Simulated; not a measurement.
# Te on W(110): change of the work function

Aim: the work function of W(110) at several coverages of Te (longbridge site), and the dipole that each adsorbate carries.

Calculated with an electronic-structure code; plane-wave DFT, r2SCAN, built-in PAW.

This is a report of a sequence of runs, with most program output left out.

**1. Set-up**

The cell holds 4 atoms: 4 W. Its edges and angles: a = 2.737 Å, b = 2.737 Å, c = 24.703 Å, α = 90.0°, β = 90.0°, γ = 70.5°. Vacuum lies along c.

Structure file:

```cif
data_structure
_symmetry_space_group_name_H-M 'P 1'
_symmetry_Int_Tables_number 1
_cell_length_a 2.7366
_cell_length_b 2.7366
_cell_length_c 24.7034
_cell_angle_alpha 90.000
_cell_angle_beta 90.000
_cell_angle_gamma 70.529
_cell_volume 174.43
loop_
_atom_site_label
_atom_site_type_symbol
_atom_site_fract_x
_atom_site_fract_y
_atom_site_fract_z
_atom_site_occupancy
W1 W 0.00000 0.00000 0.36432 1
W2 W 0.50000 0.50000 0.45477 1
W3 W 0.00000 0.00000 0.54523 1
W4 W 0.50000 0.50000 0.63568 1
```

**2. The clean slab**

The bare slab comes first, as the zero from which every change is counted. The two lowest layers are held at bulk places and the upper ones relax. The dipole correction removes the false field that a one-sided slab makes across the periodic vacuum, so each face gets a flat vacuum level of its own.

input.yaml

```yaml
crystal:
  lattice:
    - [2.2344574285, -1.58, 0.0]
    - [2.2344574285, 1.58, 0.0]
    - [0.0, 0.0, 24.7033722856]
  atoms:
    - { symbol: W, position: [0.0, 0.0, 0.3643227287] }
    - { symbol: W, position: [0.5, 0.5, 0.4547742429] }
    - { symbol: W, position: [0.0, 0.0, 0.5452257571] }
    - { symbol: W, position: [0.5, 0.5, 0.6356772713] }
kpoints:
  mp_grid: { grid: [12, 12, 1] }
hamiltonian:
  xc: r2scan
scf:
  occupations: { method: fermi_dirac, width: 0.1 }
  convergence: { dr2_threshold: 1.0e-08 }
efield:
  axis: 3
  dipole_correction: true
  ramp_position: 0.97
  ramp_width: 0.06
relax:
  f_tol: 0.02
  max_steps: 60
  constraints: [{ sites: [0, 1] }]
output:
  write_potential: true
  write_density: true
  volumetric_format: npy
```

Run with:

```sh
$ dft run input.yaml --threads 4 --pin off --max-ram 12288MiB --backend cpu --events-out ev --progress --plain --runs-dir out
```

Run time: 77 s. Hardware: 4 threads of Arm Neoverse V1, shared host; peak memory 0.98 GiB; 5.1 min of CPU time.

Relaxation path:

```tsv
step	energy less that of the first step (eV)	largest force component (eV/Å)
1	0.0000	0.7143
2	0.1023	1.8824
3	-0.0182	0.2247
4	-0.0206	0.0220
5	-0.0206	0.0059
```

Relaxation step 2 was tried and not accepted.

The run keeps the 4 symmetry operations that it works with, so distortions that break them were not tested.

The atoms that moved most (Å):

```tsv
atom	dx	dy	dz	length
W4	0.000	0.000	-0.047	0.047
W3	0.000	0.000	0.018	0.018
```

This step gave:

- energy at zero smearing: -41586.0591 eV
- work function, upper face: 4.900 eV
- work function, lower face: 4.983 eV
- dipole along the normal: 0.003234 e·Å
- step between the vacuum levels: -0.08288 eV

Running mean over 2.234 Å of the planar mean; the ramp of the sawtooth is left out. Table of electron's electrostatic potential energy less the Fermi level by z:

z (Å), electron's electrostatic potential energy less the Fermi level (eV) and a bar from the least value:
```
      3.0        5.0 ##############################
      3.5        5.0 ##############################
      4.0        5.0 ##############################
      4.5        5.0 ##############################
      5.0        5.0 ##############################
      5.5        4.9 ##############################
      6.0        4.8 ##############################
      6.5        4.5 #############################
      7.0        3.4 ###########################
      7.5        0.0 ######################
      8.0       -5.6 ############
      8.5      -10.4 #####
      9.0      -12.1 ##
      9.5      -12.3 #
     10.0      -12.4 #
     10.5      -12.5 #
     11.0      -12.6 #
     11.5      -12.6 #
     12.0      -12.5 #
     12.5      -12.5 #
     13.0      -12.6 #
     13.5      -12.7 #
     14.0      -13.0 
     14.5      -13.2 
     15.0      -12.9 
     15.5      -12.3 #
     16.0      -11.2 ###
     16.5       -7.4 ##########
     17.0       -1.7 ###################
     17.5        2.6 ##########################
     18.0        4.2 #############################
     18.5        4.7 ##############################
     19.0        4.8 ##############################
     19.5        4.9 ##############################
     20.0        4.9 ##############################
     20.5        4.9 ##############################
     21.0        4.9 ##############################
     21.5        4.9 ##############################
```

The relaxation took 5 steps and lowered the energy by 0.021 eV; the largest force on the free atoms ends at 0.0059 eV/Å.

The work function of the upper face is 4.90 eV.

**3. Adsorbate added, k-mesh 6×6×1, coverage 0.25 ML**

System of this step: TeW16 (Te/W(110)). The cell holds 17 atoms: 16 W and 1 Te. Cell: a = 5.473 Å, b = 5.473 Å, c = 27.381 Å, α = 90.0°, β = 90.0°, γ = 70.5°. Vacuum lies along c.

The clean slab as it ended is repeated in the plane and the adsorbate is set on one face; the cell's size fixes the coverage, and the k-mesh shrinks with it to keep the sampling density about even. Adsorbate and upper layers relax, since the dipole depends on the height.

input.yaml

```yaml
crystal:
  lattice:
    - [4.468914857, -3.16, 0.0]
    - [4.468914857, 3.16, 0.0]
    - [0.0, 0.0, 27.3814826464]
  atoms:
    - { symbol: W, position: [0.0, 0.0, 0.3286892867] }
    - { symbol: W, position: [0.25, 0.25, 0.4102939777] }
    - { symbol: W, position: [0.0, 0.0, 0.4925536214] }
    - { symbol: W, position: [0.25, 0.25, 0.5717877185] }
    - { symbol: W, position: [0.0, 0.5, 0.3286892867] }
    - { symbol: W, position: [0.25, 0.75, 0.4102939777] }
    - { symbol: W, position: [0.0, 0.5, 0.4925536214] }
    - { symbol: W, position: [0.25, 0.75, 0.5717877185] }
    - { symbol: W, position: [0.5, 0.0, 0.3286892867] }
    - { symbol: W, position: [0.75, 0.25, 0.4102939777] }
    - { symbol: W, position: [0.5, 0.0, 0.4925536214] }
    - { symbol: W, position: [0.75, 0.25, 0.5717877185] }
    - { symbol: W, position: [0.5, 0.5, 0.3286892867] }
    - { symbol: W, position: [0.75, 0.75, 0.4102939777] }
    - { symbol: W, position: [0.5, 0.5, 0.4925536214] }
    - { symbol: W, position: [0.75, 0.75, 0.5717877185] }
    - { symbol: Te, position: [0.0, 0.0, 0.6713107133] }
kpoints:
  mp_grid: { grid: [6, 6, 1] }
hamiltonian:
  xc: r2scan
scf:
  occupations: { method: fermi_dirac, width: 0.1 }
  convergence: { dr2_threshold: 1.0e-08 }
efield:
  axis: 3
  dipole_correction: true
  ramp_position: 0.97
  ramp_width: 0.06
relax:
  f_tol: 0.02
  max_steps: 60
  constraints: [{ sites: [0, 1, 4, 5, 8, 9, 12, 13] }]
output:
  bader: true
  dos: { projected: true, e_range: [-8, 4] }
  write_potential: true
  write_density: true
  volumetric_format: npy
  elf: true
```

Elapsed: 13 min, on 4 threads; peak memory 5.2 GiB.

The steps of the relaxation:

```tsv
step	energy less that of the first step (eV)	largest force component (eV/Å)
1	0.0000	3.3658
2	-0.7410	2.6907
3	-1.1845	1.2356
4	-1.3148	0.3871
5	-1.3331	0.0889
6	-1.3339	0.0267
7	-1.3340	0.0021
```

The run keeps the 4 symmetry operations that it works with, so distortions that break them were not tested.

The atoms that moved most (Å):

```tsv
atom	dx	dy	dz	length
Te17	0.000	0.000	-0.586	0.586
W12	0.000	0.082	0.000	0.082
W8	0.000	-0.082	0.000	0.082
W15	0.000	0.000	-0.047	0.047
W16	0.002	0.000	0.044	0.044
W4	-0.002	0.000	0.044	0.044
W7	0.000	0.000	0.021	0.021
W11	0.000	0.000	0.021	0.021
```

The relaxed structure:

```xyz
17
Lattice="4.4689 -3.1600 0.0000 4.4689 3.1600 0.0000 0.0000 0.0000 27.3815" Properties=species:S:1:pos:R:3
W     0.0000    0.0000    9.0000
W     2.2345    0.0000   11.2345
W     0.0000    0.0000   13.4837
W     2.2325    0.0000   15.7007
W     2.2345    1.5800    9.0000
W     4.4689    1.5800   11.2345
W     2.2345    1.5800   13.5077
W     4.4689    1.4977   15.6568
W     2.2345   -1.5800    9.0000
W     4.4689   -1.5800   11.2345
W     2.2345   -1.5800   13.5077
W     4.4689   -1.4977   15.6568
W     4.4689    0.0000    9.0000
W     6.7034    0.0000   11.2345
W     4.4689    0.0000   13.4394
W     6.7054    0.0000   15.7007
Te    0.0000    0.0000   17.7955
```

This step gave:

* energy at zero smearing: -173342.0046 eV
* work function, upper face: 4.364 eV
* work function, lower face: 4.996 eV
* dipole along the normal: 0.09868 e·Å
* step between the vacuum levels: -0.6322 eV

Running mean over 2.234 Å of the planar mean; the ramp of the sawtooth is left out. Electron's electrostatic potential energy less the Fermi level against z:

```tsv
z (Å)	electron's electrostatic potential energy less the Fermi level (eV)
3.5	5.00
4.0	5.00
4.5	4.99
5.0	4.98
5.5	4.96
6.0	4.85
6.5	4.50
7.0	3.37
7.5	-0.0348
8.0	-5.64
8.5	-10.4
9.0	-12.1
9.5	-12.3
10.0	-12.4
10.5	-12.5
11.0	-12.6
11.5	-12.6
12.0	-12.5
12.5	-12.5
13.0	-12.5
13.5	-12.6
14.0	-12.8
14.5	-12.9
15.0	-12.8
15.5	-12.5
16.0	-11.9
16.5	-8.75
17.0	-3.51
17.5	0.264
18.0	1.80
18.5	2.71
19.0	3.18
19.5	3.70
20.0	4.19
20.5	4.33
21.0	4.36
21.5	4.36
22.0	4.36
22.5	4.36
23.0	4.36
23.5	4.36
24.0	4.36
```

The density of states has structure finer than the step of the table below, so its rows give means over 0.5 eV, whole bins alone (the curve runs from -8 to 1.98 eV). Peaks (eV: height): -3.64: 38.5, -3.40: 35.0, -3.25: 28.5, -3.16: 28.7, -3.07: 31.8, -2.92: 28.3, -1.59: 27.6.

Density of states against energy, zero at the Fermi level; means over each step:

energy (eV), density of states (states/eV a cell) and a bar:
```
     -7.5        2.0 
     -7.0        2.0 
     -6.5        4.7 ####
     -6.0        9.4 ###########
     -5.5       11.6 ##############
     -5.0       15.5 ###################
     -4.5       13.4 ################
     -4.0        9.9 ###########
     -3.5       22.2 #############################
     -3.0       22.8 ##############################
     -2.5       20.1 ##########################
     -2.0       20.8 ###########################
     -1.5       17.7 #######################
     -1.0       12.3 ###############
     -0.5        9.6 ###########
      0.0        9.8 ###########
      0.5       10.8 #############
      1.0       15.1 ###################
      1.5       17.2 ######################
```

Projected DOS per atom over height of the atomic layer and energy from the Fermi level. Layers: W4 W4 W4 W4 Te from below.

Ten even steps from '_' (0.05 states/eV) to '@' (1.83 states/eV), each cell a mean:
```
++++++++..
++==++++..
++----++..
==::::--..
==....--__
==....--__
**....==..
##----**::
%%==++**--
********==
********++
**%%%%**@@
::==++++##
::------==
==++==----
::++++==--
::====--::
..--==::..
__......__
__________
__________
__________
```
Columns: height of the atomic layer (Å) from 9 to 17.8; rows upwards: energy from the Fermi level (eV) from -7.96 to 1.95.

ELF in the ca plane at fractional y = 0.000, with atoms of W and Te within 0.2 Å of it. It is the smooth field of the valence electrons, not physical close to the nuclei.

Ten even steps from '0' (0.00) to '9' (0.81), each cell a mean:
```
74753654553575673454355410158996310000000000
78634543454268743554346543479985200000000000
44335544455334334544446766789864100000000000
54445544456544445544445677887642000000000000
44335544455334434544444445554310000000000000
78634543454268742444454321111000000000000000
74753654553584673454555310000000000000000000
51663654553672483455555310000000000000000000
87843543453378862444454311000000000000000000
56434544454246533544444333332100000000000000
44345544456544445544445566776531000000000000
44345544456444345544446777789753100000000000
56434544454246533554346655679974200000000000
87843543453477862554356421268986200000000000
51663654553671483454455301048996310000000000
```
Columns run along c (16.0 Å, from fractional 0.32 to 0.90 of the cell), rows up along a (5.5 Å). Atoms in or near the plane, at fractional coordinates: W at (0.33, 0.00), W at (0.49, 0.00), W at (0.33, 0.50), W at (0.49, 0.50), Te at (0.65, 0.00).

Valence density in the ca plane at fractional y = 0.000, with atoms of W and Te within 0.2 Å of it. It is the smooth field of the valence electrons, not physical close to the nuclei.

Values in units of 1e0 e/Å³, 8 rows by 16 columns, each cell a mean:
```
4.0 0.9 0.3 0.3 2.7 2.7 0.3 0.3 1.5 5.9 0.4 0.0 0.0 0.0 0.0 0.0
0.7 0.3 0.4 0.3 0.5 0.5 0.3 0.3 0.3 0.4 0.1 0.0 0.0 0.0 0.0 0.0
1.3 0.4 0.3 0.3 0.8 0.9 0.3 0.3 0.1 0.1 0.0 0.0 0.0 0.0 0.0 0.0
4.6 1.1 0.3 0.3 3.2 3.3 0.3 0.2 0.1 0.0 0.0 0.0 0.0 0.0 0.0 0.0
4.0 0.9 0.3 0.3 2.6 2.7 0.3 0.3 0.1 0.0 0.0 0.0 0.0 0.0 0.0 0.0
0.7 0.3 0.4 0.3 0.5 0.5 0.3 0.3 0.2 0.1 0.0 0.0 0.0 0.0 0.0 0.0
1.3 0.4 0.3 0.3 0.9 0.8 0.3 0.3 0.5 0.9 0.2 0.0 0.0 0.0 0.0 0.0
4.6 1.1 0.3 0.3 3.3 3.2 0.3 0.3 2.2 8.8 0.4 0.0 0.0 0.0 0.0 0.0
```
Columns run along c (16.0 Å, from fractional 0.32 to 0.90 of the cell), rows up along a (5.5 Å). Atoms in or near the plane, at fractional coordinates: W at (0.33, 0.00), W at (0.49, 0.00), W at (0.33, 0.50), W at (0.49, 0.50), Te at (0.65, 0.00).

Electrostatic potential energy in the ca plane at fractional y = 0.000, with atoms of W and Te within 0.2 Å of it. With pseudopotentials it is smooth inside the atoms' cores, unlike the true potential.

Values in eV, 8 rows by 16 columns, each cell a mean:
```
-48 -10   4   3 -35 -34   4   4  -5   2   0   9   9   9   9   9
 -6   3   2   4  -2  -2   4   3   2  -3   7   9   9   9   9   9
-16   1   2   4  -9 -10   4   3   7   8   9   9   9   9   9   9
-55 -14   4   3 -40 -42   3   6   9   9   9   9   9   9   9   9
-48 -10   4   3 -34 -35   3   5   8   9   9   9   9   9   9   9
 -6   3   2   4  -2  -2   4   3   7   7   9   9   9   9   9   9
-16   1   2   4 -10  -9   4   3  -2  -7   5   9   9   9   9   9
-55 -14   4   3 -42 -41   4   5  -4   7  -2   9   9   9   9   9
```
Columns run along c (16.0 Å, from fractional 0.32 to 0.90 of the cell; values clipped at the 3rd and 97th percentile), rows up along a (5.5 Å). Atoms in or near the plane, at fractional coordinates: W at (0.33, 0.00), W at (0.49, 0.00), W at (0.33, 0.50), W at (0.49, 0.50), Te at (0.65, 0.00).

The relaxation took 7 steps and lowered the energy by 1.3 eV; the largest force on the free atoms ends at 0.0021 eV/Å.

By hand: a sheet of dipoles makes a step −p/(ε₀A) in the electron's potential. With e/ε₀ = 180.95 V·Å, p = 0.09868 e·Å and A = 28.24 Å², that is −180.95 × (0.09868) / 28.24 = -0.632 eV, and the two vacuum levels of the run differ by -0.632 eV.

The covered face has 4.36 eV, -0.54 eV against the clean one; the bare back face has moved by +0.01 eV, a measure of how thin the slab is.

**4. Adsorbate added, k-mesh 6×6×1, coverage 0.5 ML**

System of this step: TeW8 (Te/W(110)). The cell holds 18 atoms: 16 W and 2 Te. Cell: a = 5.473 Å, b = 5.473 Å, c = 27.381 Å, α = 90.0°, β = 90.0°, γ = 70.5°. Vacuum lies along c.

Another coverage, to see how the dipoles act on each other as their distance changes.

Changes to input.yaml since step 3:

```diff
@@ -23,2 +23,3 @@
     - { symbol: Te, position: [0.0, 0.0, 0.6713107133] }
+    - { symbol: Te, position: [0.5, 0.5, 0.6713107133] }
 kpoints:
@@ -45,2 +46 @@
   volumetric_format: npy
-  elf: true
```

Wall time 12 min (4 threads); peak memory 5.4 GiB; 47 min of CPU time.

Relaxation path:

```tsv
step	energy less that of the first step (eV)	largest force component (eV/Å)
1	0.0000	2.1432
2	-1.1451	1.9079
3	-1.7569	0.6401
4	-1.8173	0.7941
5	-1.9023	0.0671
6	-1.9027	0.0132
```

Forces are held to the 8 operations that the run works with; a distortion that breaks them can't arise in this run.

The atoms that moved most (Å):

```tsv
atom	dx	dy	dz	length
Te18	0.000	0.000	-0.549	0.549
Te17	0.000	0.000	-0.549	0.549
W4	0.000	0.000	0.105	0.105
W16	0.000	0.000	0.105	0.105
W3	0.000	0.000	-0.040	0.040
W15	0.000	0.000	-0.040	0.040
W7	0.000	0.000	0.026	0.026
W11	0.000	0.000	0.026	0.026
```

Final coordinates:

```
W Te
1.0
     4.46891   -3.16000    0.00000
     4.46891    3.16000    0.00000
     0.00000    0.00000   27.38148
W Te
16 2
Direct
  0.00000 0.00000 0.32869
  0.25000 0.25000 0.41029
  0.00000 0.00000 0.49109
  0.25000 0.25000 0.57562
  0.00000 0.50000 0.32869
  0.25000 0.75000 0.41029
  0.00000 0.50000 0.49351
  0.25000 0.75000 0.57098
  0.50000 0.00000 0.32869
  0.75000 0.25000 0.41029
  0.50000 0.00000 0.49351
  0.75000 0.25000 0.57098
  0.50000 0.50000 0.32869
  0.75000 0.75000 0.41029
  0.50000 0.50000 0.49109
  0.75000 0.75000 0.57562
  0.00000 0.00000 0.65127
  0.50000 0.50000 0.65127
```

This step gave:

- energy at zero smearing: -180338.4518 eV
- work function, upper face: 3.759 eV
- work function, lower face: 5.001 eV
- dipole along the normal: 0.1938 e·Å
- step between the vacuum levels: -1.241 eV

The density of states has structure finer than the step of the table below, so its rows give means over 0.25 eV, whole bins alone (the curve runs from -8 to 1.98 eV). Peaks (eV: height): -3.640: 27.4, -3.550: 29.1, -3.430: 35.2, -3.280: 30.6, -3.040: 30.8, -2.170: 27.7, -2.050: 27.6.

Density of states against energy, zero at the Fermi level; means over each step:

```tsv
energy (eV)	density of states (states/eV a cell)
-7.75	2.05
-7.50	2.30
-7.25	2.12
-7.00	1.84
-6.75	8.10
-6.50	4.77
-6.25	9.61
-6.00	8.21
-5.75	13.1
-5.50	13.7
-5.25	12.7
-5.00	15.5
-4.75	20.4
-4.50	13.6
-4.25	9.46
-4.00	10.5
-3.75	15.7
-3.50	23.6
-3.25	24.8
-3.00	23.4
-2.75	18.5
-2.50	19.9
-2.25	20.8
-2.00	23.8
-1.75	20.5
-1.50	13.8
-1.25	12.4
-1.00	13.3
-0.75	9.10
-0.50	9.16
-0.25	7.42
0.00	9.55
0.25	10.8
0.50	12.6
0.75	14.9
1.00	15.3
1.25	14.4
1.50	17.9
1.75	20.5
```

Projected DOS per atom over height of the atomic layer and energy from the Fermi level. Layers: W4 W4 W4 W4 Te2 from below.

Ten even steps from '_' (0.07 states/eV) to '@' (1.69 states/eV), each cell a mean:
```
++**++##--
======++..
++--==++..
==::::--..
==....::__
==....::__
**....==..
##--::==..
@@++****--
********--
********--
##@@@@##**
--++##++++
::::------
++**======
--++++====
::++====++
..--==::::
....::::::
____....::
__________
__________
```
Columns: height of the atomic layer (Å) from 9 to 17.8; rows upwards: energy from the Fermi level (eV) from -7.96 to 1.95.

The relaxation took 6 steps and lowered the energy by 1.9 eV; the largest force on the free atoms ends at 0.013 eV/Å.

The covered face has 3.76 eV, -1.14 eV against the clean one; the bare back face has moved by +0.02 eV, a measure of how thin the slab is.

**5. The covered slab, k-mesh 12×12×1, coverage 1 ML**

System of this step: TeW4 (Te/W(110)). The cell holds 5 atoms: 4 W and 1 Te. Cell: a = 2.737 Å, b = 2.737 Å, c = 27.381 Å, α = 90.0°, β = 90.0°, γ = 70.5°. Vacuum lies along c.

input.yaml, the sections that differ from step 4:

```yaml
crystal:
  lattice:
    - [2.2344574285, -1.58, 0.0]
    - [2.2344574285, 1.58, 0.0]
    - [0.0, 0.0, 27.3814826464]
  atoms:
    - { symbol: W, position: [0.0, 0.0, 0.3286892867] }
    - { symbol: W, position: [0.5, 0.5, 0.4102939777] }
    - { symbol: W, position: [0.0, 0.0, 0.4925536214] }
    - { symbol: W, position: [0.5, 0.5, 0.5717877185] }
    - { symbol: Te, position: [0.0, 0.0, 0.6713107133] }
kpoints:
  mp_grid: { grid: [12, 12, 1] }
relax:
  f_tol: 0.02
  max_steps: 60
  constraints: [{ sites: [0, 1] }]
output:
  bader: true
  write_potential: true
  write_density: true
  volumetric_format: npy
# hamiltonian, scf, efield: as in step 4
```

Run time: 1.9 min. Hardware: 4 threads; peak memory 1.1 GiB.

Relaxation path:

```tsv
step	energy less that of the first step (eV)	largest force component (eV/Å)
1	0.0000	0.3906
2	0.0018	0.7491
3	-0.0298	0.1209
4	-0.0319	0.0856
5	-0.0333	0.0036
```

Relaxation step 2 was tried and not accepted.

Forces are held to the 4 operations that the run works with; a distortion that breaks them can't arise in this run.

The atoms that moved most (Å):

```tsv
atom	dx	dy	dz	length
Te5	0.000	0.000	-0.160	0.160
W4	0.000	0.000	0.018	0.018
```

The relaxation took 5 steps and lowered the energy by 0.033 eV; the largest force on the free atoms ends at 0.0036 eV/Å.

The covered face has 3.16 eV, -1.74 eV against the clean one; the bare back face has moved by +0.04 eV, a measure of how thin the slab is.

**6. Work function against coverage**

This step: plane-wave DFT, r2SCAN, built-in PAW; work function against coverage.

The runs are now put side by side.

Numbers from this step:

* work function of the clean face: 4.900 eV
* largest change of the work function: -1.743 eV

Work function of the covered face against coverage:

```tsv
coverage (adsorbates/nm²)	work function of the covered face (eV)
0.00	4.90
3.54	4.36
7.08	3.76
14.16	3.16
```

The dipole per adsorbate comes from the change of the cell's dipole. Coverage, by row:

```tsv
coverage (1/nm²)	coverage (ML)	work function (eV)	change (eV)	dipole per adsorbate, positive end outwards (debye)	mean height of the added atoms over the highest substrate atom (Å)
3.541	0.25	4.364	-0.5358	0.412	2.095
7.081	0.5	3.759	-1.141	0.434	2.071
14.16	1	3.157	-1.743	0.335	2.547
```

[end of part 1 of 2]

[Logs are printed without paths, hosts, clocks, repeated set-up lines and the standing remarks that a program may print on its own settings, such as how far it seeks lower states.]

[Hosts, paths, dates, database ids (printed as entryN), source tags and the programs' standing remarks are cut or masked in the printed files.]

[Maps of the electrostatic potential energy from the program leave out the sawtooth potential of an applied field or a dipole correction, so their vacuum need not be flat; planar profiles and work functions include it.]

[The density of states shown here was stored with 400 of the rows of the run's finer table, so its peaks can read low, often by over a quarter, or be missed, and its means over a window can be off by a tenth or more.]
